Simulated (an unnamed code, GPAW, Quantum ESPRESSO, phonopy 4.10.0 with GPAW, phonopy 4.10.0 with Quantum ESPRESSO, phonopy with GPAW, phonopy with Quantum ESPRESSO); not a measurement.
# Rb3TeBr (Pm-3m): converging finite-displacement phonons

Which setting is enough for the force constants of Rb3TeBr (Pm-3m)?

Method: DFT PBE, scalar-relativistic, plane waves, JTH PAW pseudopotentials (first level), in Quantum ESPRESSO 7.5.

Report form: the programs' logs are mostly left out.

The structure was built from a prototype and need not be the compound's stable phase.

## 1. Set-up

The structure is cubic, space group Pm-3m (No. 221). The conventional cell has a = 7.087 Å, b = 7.087 Å, c = 7.087 Å, α = 90.00°, β = 90.00°, γ = 90.00°. Te has 6 Rb at 3.54 Å nearest. Nearest to Rb lie 2 Te at 3.54 Å. Farther neighbours and most contacts between anions are not listed.

## 2. A first look

A cheap run with smearing and empty bands tells whether the crystal has a gap, which sets the smearing width and the k meshes later on.

This step: DFT PBE, scalar-relativistic, plane waves, PAW; PAW set soft_1 (unnamed code).

Input file input.yaml:

```yaml
crystal:
  lattice:
    - [7.087, 0.0, 0.0]
    - [0.0, 7.087, 0.0]
    - [0.0, 0.0, 7.087]
  atoms:
    - { symbol: Br, position: [0.0, 0.0, 0.0] }
    - { symbol: Te, position: [0.5, 0.5, 0.5] }
    - { symbol: Rb, position: [0.5, 0.5, 0.0] }
    - { symbol: Rb, position: [0.5, 0.0, 0.5] }
    - { symbol: Rb, position: [0.0, 0.5, 0.5] }
kpoints:
  mp_grid: { grid: [4, 4, 4] }
hamiltonian:
  xc: pbe
  pseudopotentials: { kind: paw, paw: { folder: soft_1 } }
scf:
  occupations: { method: gaussian, width: 0.1 }
output:
  forces: true
  stress: true
  eigenvalues: true
```

On the command line:

```bash
$ dft run input.yaml --threads 2 --pin off --max-ram 5120MiB --backend cpu --events-out ev --progress --plain --runs-dir out
```

Run time: 3.3 s. Hardware: 2 threads of Arm Neoverse V1, shared host; peak memory 0.53 GiB.

Worked out from the results:

```yaml
pressure: -0.4677 GPa
gap_on_the_k_mesh: 1.588 eV
volume_per_atom: 71.19 Å³
```

A gap of 1.6 eV opens on this mesh, so the crystal is taken as an insulator; the start stands at -0.47 GPa.

## 3. Relaxing the cell, Quantum ESPRESSO PBE

A level has its own equilibrium cell, which is sought here; levels that aren't relaxed below take the first one's cell. Plane waves with JTH PAW potentials: the basis doesn't move with the atoms and converges with the cutoff.

This step: DFT PBE, scalar-relativistic, plane waves, JTH PAW pseudopotentials (Quantum ESPRESSO 7.5).

Input file relax.py:

```python
import os
import numpy as np
from ase.io import read, write
from ase.calculators.espresso import Espresso, EspressoProfile
from ase.constraints import FixSymmetry
from ase.optimize import BFGS
from ase.filters import FrechetCellFilter

def calculator(label):
    return Espresso(profile=EspressoProfile(command='mpirun -n 2 pw.x -nk 2', pseudo_dir=os.path.abspath('pseudo')), directory=label,
                    pseudopotentials={'Br': 'Br.upf', 'Te': 'Te.upf', 'Rb': 'Rb.upf'}, kpts=(4, 4, 4),
                    input_data=dict(ecutwfc=54.0, ecutrho=270.0, occupations='smearing', smearing='gaussian', degauss=0.002, conv_thr=1e-10,
                                    mixing_beta=0.7, electron_maxstep=200, tprnfor=True, tstress=True))

atoms = read('POSCAR')
atoms.set_constraint(FixSymmetry(atoms, symprec=1e-3))
atoms.calc = calculator('relax')
opt = BFGS(FrechetCellFilter(atoms), trajectory='relax.traj')
if not opt.run(fmax=0.002, steps=80):
    raise RuntimeError('relaxation not converged')
print('cell', atoms.cell.cellpar().round(4), 'volume per atom', round(atoms.get_volume() / len(atoms), 4))
```

Input file POSCAR:

```
Br Te Rb
 1.0000000000000000
     7.0869999999999997    0.0000000000000000    0.0000000000000000
     0.0000000000000000    7.0869999999999997    0.0000000000000000
     0.0000000000000000    0.0000000000000000    7.0869999999999997
 Br  Te  Rb 
   1   1   3
Direct
  0.0000000000000000  0.0000000000000000  0.0000000000000000
  0.5000000000000000  0.5000000000000000  0.5000000000000000
  0.5000000000000000  0.5000000000000000  0.0000000000000000
  0.5000000000000000  0.0000000000000000  0.5000000000000000
  0.0000000000000000  0.5000000000000000  0.5000000000000000
```

On the command line:

```bash
$ python relax.py
```

Relaxation path:

```
step  energy less that of the first step (eV)  volume (Å³)
   1                                   0.0000       355.95
   2                                  -0.0012       355.42
   3                                  -0.0330       331.79
   4                                  -0.0329       334.61
```

| conventional cell, symmetrised | before | after | change |
| --- | --- | --- | --- |
| a (Å) | 7.087 | 6.942 | -2.0 % |
| b (Å) | 7.087 | 6.942 | -2.0 % |
| c (Å) | 7.087 | 6.942 | -2.0 % |
| volume (Å³/atom) | 71.19 | 66.92 | -6.0 % |

Final coordinates:

```xyz
5
Lattice="6.9424 0.0000 0.0000 0.0000 6.9424 0.0000 0.0000 0.0000 6.9424" Properties=species:S:1:pos:R:3 pbc="T T T"
Br    0.0000    0.0000    0.0000
Te    3.4712    3.4712    3.4712
Rb    3.4712    3.4712    0.0000
Rb    3.4712    0.0000    3.4712
Rb    0.0000    3.4712    3.4712
```

Worked out from the results:

| Quantity | Value |
| --- | --- |
| volume per atom | 66.92 Å³ |

The cutoff is raised for this step, since the stress converges more slowly than the forces and a low one would shrink the cell.

## 4. Forces on displaced atoms, Quantum ESPRESSO PBE (own cell)

At the zone centre all cells move alike, so single atoms of the unit cell are moved, by 0.02 Å along the few directions that symmetry leaves unlike. A plane-wave run of another program serves as the yardstick of the series.

Input file forces.py:

```python
import os
import numpy as np
from ase.io import read, write
from ase.calculators.espresso import Espresso, EspressoProfile
from glob import glob

def calculator(label):
    return Espresso(profile=EspressoProfile(command='mpirun -n 2 pw.x -nk 2', pseudo_dir=os.path.abspath('pseudo')), directory=label,
                    pseudopotentials={'Br': 'Br.upf', 'Te': 'Te.upf', 'Rb': 'Rb.upf'}, kpts=(4, 4, 4),
                    input_data=dict(ecutwfc=40.0, ecutrho=200.0, occupations='smearing', smearing='gaussian', degauss=0.002, conv_thr=1e-10,
                                    mixing_beta=0.7, electron_maxstep=200, tprnfor=True, tstress=False))

forces = []
for name in sorted(glob('POSCAR-*')):
    atoms = read(name, format='vasp')
    atoms.calc = calculator(name.replace('POSCAR', 'disp'))
    forces.append(atoms.get_forces())
    print(name, 'energy', round(atoms.get_potential_energy(), 6), 'eV  largest force', round(float(abs(forces[-1]).max()), 5), 'eV/A', flush=True)
np.save('forces.npy', np.array(forces))
```

Input file POSCAR:

```
Br Te Rb
 1.0000000000000000
     6.9424413000000014    0.0000000000000000    0.0000000000000000
     0.0000000000000000    6.9424413000000014    0.0000000000000000
     0.0000000000000000    0.0000000000000000    6.9424413000000014
 Br  Te  Rb 
   1   1   3
Direct
  0.0000000000000000  0.0000000000000000  0.0000000000000000
  0.4999999999999999  0.4999999999999999  0.4999999999999999
  0.4999999999999999  0.4999999999999999  0.0000000000000000
  0.4999999999999999  0.0000000000000000  0.4999999999999999
  0.0000000000000000  0.4999999999999999  0.4999999999999999
```

Input file displace.py:

```python
import phonopy
from phonopy.interface.calculator import read_crystal_structure, write_supercells_with_displacements

cell, info = read_crystal_structure('POSCAR', interface_mode='vasp')
ph = phonopy.Phonopy(cell, supercell_matrix=[1, 1, 1], primitive_matrix='P')
ph.generate_displacements(distance=0.02)
write_supercells_with_displacements('vasp', ph.supercell, ph.supercells_with_displacements)
ph.save('phonopy_disp.yaml')
print(len(ph.supercells_with_displacements), 'displaced supercells of', len(ph.supercell), 'atoms')
```

On the command line:

```bash
$ python displace.py
$ python forces.py
```

The largest force components lie between 0.0084 and 0.054 eV/Å. The forces are taken at 40 Ry, well under the cutoff of the relaxation, so they carry a larger basis error.

## 5. Force constants by phonopy, Quantum ESPRESSO PBE (own cell)

Forces over shifts give the constants, symmetry fills in the rest, and the drift of the forces is removed so that the acoustic modes vanish at Γ.

Input file phonons.py:

```python
import numpy as np
import phonopy

ph = phonopy.load('phonopy_disp.yaml', produce_fc=False, is_nac=False)
f = np.load('forces.npy')
ph.forces = f - f.mean(axis=1, keepdims=True)
ph.produce_force_constants()
ph.symmetrize_force_constants()
ph.run_qpoints([[0, 0, 0]])
print('THz', np.round(ph.qpoints.frequencies[0], 3))
ph.set_irreps([0, 0, 0], degeneracy_tolerance=0.05)
ph.show_irreps()
```

On the command line:

```bash
$ python phonons.py
```

Worked out from the results:

```
highest optical zone-centre mode (no LO-TO term) : 121.6 cm⁻¹
lowest optical zone-centre mode                  : -49.46 cm⁻¹
```

No LO-TO term; unit eigenvectors of the mass-weighted matrix. Modes at Γ, with each element's share of the kinetic energy (negative means imaginary):

| mode | frequency (cm⁻¹) | symmetry | Br % | Te % | Rb % |
| --- | --- | --- | --- | --- | --- |
| 1 | -49.5 | T1u | 67 | 0 | 33 |
| 2 | -49.5 | T1u | 67 | 0 | 33 |
| 3 | -49.5 | T1u | 67 | 0 | 33 |
| 4 | -18.8 | T2u | 0 | 0 | 100 |
| 5 | -18.8 | T2u | 0 | 0 | 100 |
| 6 | -18.8 | T2u | 0 | 0 | 100 |
| 7 | 0.0 | T1u | 17 | 28 | 55 |
| 8 | 0.0 | T1u | 17 | 28 | 55 |
| 9 | 0.0 | T1u | 17 | 28 | 55 |
| 10 | 43.2 | T1u | 16 | 38 | 46 |
| 11 | 43.2 | T1u | 16 | 38 | 46 |
| 12 | 43.2 | T1u | 16 | 38 | 46 |
| 13 | 121.6 | T1u | 0 | 34 | 66 |
| 14 | 121.6 | T1u | 0 | 34 | 66 |
| 15 | 121.6 | T1u | 0 | 34 | 66 |

Displacements in mode 3 (-49.5 cm⁻¹), the largest set to 1:
```
Br1  0.00 -0.17  1.00
Te2  0.00 -0.01  0.03
Rb3  0.00  0.08 -0.02
Rb4  0.00  0.00 -0.48
Rb5  0.00  0.08 -0.48
```

Displacements in mode 12 (43.2 cm⁻¹), the largest set to 1:
```
Br1 -0.01 -0.42 -0.81
Te2  0.02  0.51  1.00
Rb3 -0.01 -0.39  0.79
Rb4 -0.01  0.41 -0.76
Rb5  0.01 -0.39 -0.76
```

The lowest optical mode at Γ is imaginary, 49i cm⁻¹.

## 6. Displaced cells, k mesh 5×5×5

Forces are sums over the zone, so the k mesh is scanned at a fixed cell. Plane waves don't move with the atoms and converge with the cutoff; the PAW setups add fixed atomic parts.

This step: DFT PBE, scalar-relativistic, plane waves, GPAW PAW setups (GPAW 26.7.0).

Input file forces.py:

```python
import os
import numpy as np
from ase.io import read, write
from gpaw import GPAW, PW, FermiDirac
from glob import glob
from ase.parallel import parprint, world

def calculator(label):
    return GPAW(mode=PW(500), xc='PBE', kpts={'size': (5, 5, 5), 'gamma': True}, occupations=FermiDirac(0.01),
                convergence={'forces': 1e-4, 'density': 1e-7}, maxiter=200, txt=label + '.txt')

forces = []
for name in sorted(glob('POSCAR-*')):
    atoms = read(name, format='vasp')
    atoms.calc = calculator(name.replace('POSCAR', 'disp'))
    forces.append(atoms.get_forces())
    parprint(name, 'energy', round(atoms.get_potential_energy(), 6), 'eV  largest force', round(float(abs(forces[-1]).max()), 5), 'eV/A', flush=True)
if world.rank == 0:
    np.save('forces.npy', np.array(forces))
```

POSCAR is that of step 4.

displace.py is that of step 4.

On the command line:

```bash
$ python displace.py
$ mpirun -n 2 gpaw python forces.py
```

The largest force components lie between 0.0056 and 0.053 eV/Å.

## 7. Force constants by phonopy, k mesh 5×5×5

phonons.py is that of step 5.

On the command line:

```bash
$ python phonons.py
```

The highest optical mode goes from 121.6 cm⁻¹ in the first run to 119.4 cm⁻¹ in the same cell.

## 8. The two compared: Quantum ESPRESSO PBE JTH PAW 40 (own cell) and GPAW PBE 500, k 5x5x5

Both runs label their modes, so like is set beside like.

Numbers from this step:

- root-mean-square difference: 4.42 cm⁻¹
- largest difference: 7.19 cm⁻¹

Optical modes, paired by symmetry label. Frequencies side by side, by row:

```
q (reciprocal lattice)  mode  Quantum ESPRESSO PBE JTH PAW 40 (own cell) (cm⁻¹)  GPAW PBE 500, k 5x5x5 (cm⁻¹)
                 0 0 0     1                                             -49.46                        -42.27
                 0 0 0     2                                             -49.46                        -42.27
                 0 0 0     3                                             -49.46                        -42.27
                 0 0 0     4                                             -18.83                        -23.46
                 0 0 0     5                                             -18.83                        -23.46
                 0 0 0     6                                             -18.83                        -23.46
                 0 0 0    10                                              43.18                         43.27
                 0 0 0    11                                              43.18                         43.27
                 0 0 0    12                                              43.18                         43.27
                 0 0 0    13                                              121.6                         119.4
                 0 0 0    14                                              121.6                         119.4
                 0 0 0    15                                              121.6                         119.4
```

The largest difference on the solved modes is 7.2 cm⁻¹, 5.9 % of the first level's highest frequency, on a mode that goes from 49i to 42i cm⁻¹.

## 9. Displaced cells, k mesh 1×1×1

Changes to forces.py since step 6:

```diff
@@ -8,3 +8,3 @@
 def calculator(label):
-    return GPAW(mode=PW(500), xc='PBE', kpts={'size': (5, 5, 5), 'gamma': True}, occupations=FermiDirac(0.01),
+    return GPAW(mode=PW(500), xc='PBE', kpts={'size': (1, 1, 1), 'gamma': True}, occupations=FermiDirac(0.01),
                 convergence={'forces': 1e-4, 'density': 1e-7}, maxiter=200, txt=label + '.txt')
```

POSCAR is that of step 6.

displace.py is that of step 6.

On the command line:

```bash
$ python displace.py
$ mpirun -n 2 gpaw python forces.py
```

The largest force components lie between 0.0078 and 0.042 eV/Å.

## 10. Force constants by phonopy, k mesh 1×1×1

phonons.py is that of step 7.

On the command line:

```bash
$ python phonons.py
```

The highest optical mode goes from 122 cm⁻¹ in the first run to 111 cm⁻¹ in the same cell.

## 11. Side by side: Quantum ESPRESSO PBE JTH PAW 40 (own cell) and GPAW PBE 500, k 1x1x1

Worked out from the results:

| Item | Value |
| --- | --- |
| root-mean-square difference | 47.01 cm⁻¹ |
| largest difference | 71.43 cm⁻¹ |

Optical modes, paired by symmetry label. Frequencies side by side, by row:

```csv
q (reciprocal lattice),mode,Quantum ESPRESSO PBE JTH PAW 40 (own cell) (cm⁻¹),"GPAW PBE 500, k 1x1x1 (cm⁻¹)"
0 0 0,1,-49.46,-84
0 0 0,2,-49.46,-84
0 0 0,3,-49.46,-84
0 0 0,4,-18.83,-68.06
0 0 0,5,-18.83,-68.06
0 0 0,6,-18.83,-68.06
0 0 0,10,43.18,-28.25
0 0 0,11,43.18,-28.25
0 0 0,12,43.18,-28.25
0 0 0,13,121.6,110.6
0 0 0,14,121.6,110.6
0 0 0,15,121.6,110.6
```

The largest difference on the solved modes is 71.4 cm⁻¹, 59 % of the first level's highest frequency, on a mode that goes from 43 to 28i cm⁻¹.

## 12. Displaced cells, k mesh 2×2×2

Changes to forces.py since step 9:

```diff
@@ -8,3 +8,3 @@
 def calculator(label):
-    return GPAW(mode=PW(500), xc='PBE', kpts={'size': (1, 1, 1), 'gamma': True}, occupations=FermiDirac(0.01),
+    return GPAW(mode=PW(500), xc='PBE', kpts={'size': (2, 2, 2), 'gamma': True}, occupations=FermiDirac(0.01),
                 convergence={'forces': 1e-4, 'density': 1e-7}, maxiter=200, txt=label + '.txt')
```

POSCAR is that of step 9.

displace.py is that of step 9.

On the command line:

```bash
$ python displace.py
$ mpirun -n 2 gpaw python forces.py
```

The largest force components lie between 0.0056 and 0.049 eV/Å.

## 13. From forces to phonons, k mesh 2×2×2

phonons.py is that of step 10.

On the command line:

```bash
$ python phonons.py
```

The highest optical mode goes from 122 cm⁻¹ in the first run to 118 cm⁻¹ in the same cell.

## 14. The two compared: Quantum ESPRESSO PBE JTH PAW 40 (own cell) and GPAW PBE 500, k 2x2x2

Numbers from this step:

| Item | Value |
| --- | --- |
| root-mean-square difference | 6.1 cm⁻¹ |
| largest difference | 9.64 cm⁻¹ |

Optical modes, paired by symmetry label. Frequencies side by side, by row:

| q (reciprocal lattice) | mode | Quantum ESPRESSO PBE JTH PAW 40 (own cell) (cm⁻¹) | GPAW PBE 500, k 2x2x2 (cm⁻¹) |
| --- | --- | --- | --- |
| 0 0 0 | 1 | -49.46 | -43.85 |
| 0 0 0 | 2 | -49.46 | -43.85 |
| 0 0 0 | 3 | -49.46 | -43.85 |
| 0 0 0 | 4 | -18.83 | -28.47 |
| 0 0 0 | 5 | -18.83 | -28.47 |
| 0 0 0 | 6 | -18.83 | -28.47 |
| 0 0 0 | 10 | 43.18 | 39.34 |
| 0 0 0 | 11 | 43.18 | 39.34 |
| 0 0 0 | 12 | 43.18 | 39.34 |
| 0 0 0 | 13 | 121.6 | 118.5 |
| 0 0 0 | 14 | 121.6 | 118.5 |
| 0 0 0 | 15 | 121.6 | 118.5 |

The largest difference on the solved modes is 9.6 cm⁻¹, 7.9 % of the first level's highest frequency, on a mode that goes from 19i to 28i cm⁻¹.

## 15. Forces on displaced atoms, k mesh 3×3×3

Changes to forces.py since step 12:

```diff
@@ -8,3 +8,3 @@
 def calculator(label):
-    return GPAW(mode=PW(500), xc='PBE', kpts={'size': (2, 2, 2), 'gamma': True}, occupations=FermiDirac(0.01),
+    return GPAW(mode=PW(500), xc='PBE', kpts={'size': (3, 3, 3), 'gamma': True}, occupations=FermiDirac(0.01),
                 convergence={'forces': 1e-4, 'density': 1e-7}, maxiter=200, txt=label + '.txt')
```

POSCAR is that of step 12.

displace.py is that of step 12.

On the command line:

```bash
$ python displace.py
$ mpirun -n 2 gpaw python forces.py
```

The largest force components lie between 0.0056 and 0.052 eV/Å.

## 16. From forces to phonons, k mesh 3×3×3

phonons.py is that of step 13.

On the command line:

```bash
$ python phonons.py
```

The highest optical mode goes from 121.6 cm⁻¹ in the first run to 119.2 cm⁻¹ in the same cell.

## 17. Side by side: Quantum ESPRESSO PBE JTH PAW 40 (own cell) and GPAW PBE 500, k 3x3x3

Worked out from the results:

```
root-mean-square difference : 4.55 cm⁻¹
largest difference          : 7.04 cm⁻¹
```

Optical modes, paired by symmetry label. Frequencies side by side, by row:

```
q (reciprocal lattice)  mode  Quantum ESPRESSO PBE JTH PAW 40 (own cell) (cm⁻¹)  GPAW PBE 500, k 3x3x3 (cm⁻¹)
                 0 0 0     1                                             -49.46                        -42.42
                 0 0 0     2                                             -49.46                        -42.42
                 0 0 0     3                                             -49.46                        -42.42
                 0 0 0     4                                             -18.83                        -24.08
                 0 0 0     5                                             -18.83                        -24.08
                 0 0 0     6                                             -18.83                        -24.08
                 0 0 0    10                                              43.18                         42.84
                 0 0 0    11                                              43.18                         42.84
                 0 0 0    12                                              43.18                         42.84
                 0 0 0    13                                              121.6                         119.2
                 0 0 0    14                                              121.6                         119.2
                 0 0 0    15                                              121.6                         119.2
```

The largest difference on the solved modes is 7.0 cm⁻¹, 5.8 % of the first level's highest frequency, on a mode that goes from 49i to 42i cm⁻¹.

(Part 1 of 2 ends here.)

[Host names and launcher messages were left out of these logs when they were recorded.]

[Logs are printed without paths, hosts, clocks, repeated set-up lines and the standing remarks that a program may print on its own settings, such as how far it seeks lower states.]

[Hosts, paths, dates, database ids (printed as entryN), source tags and the programs' standing remarks are cut or masked in the printed files.]
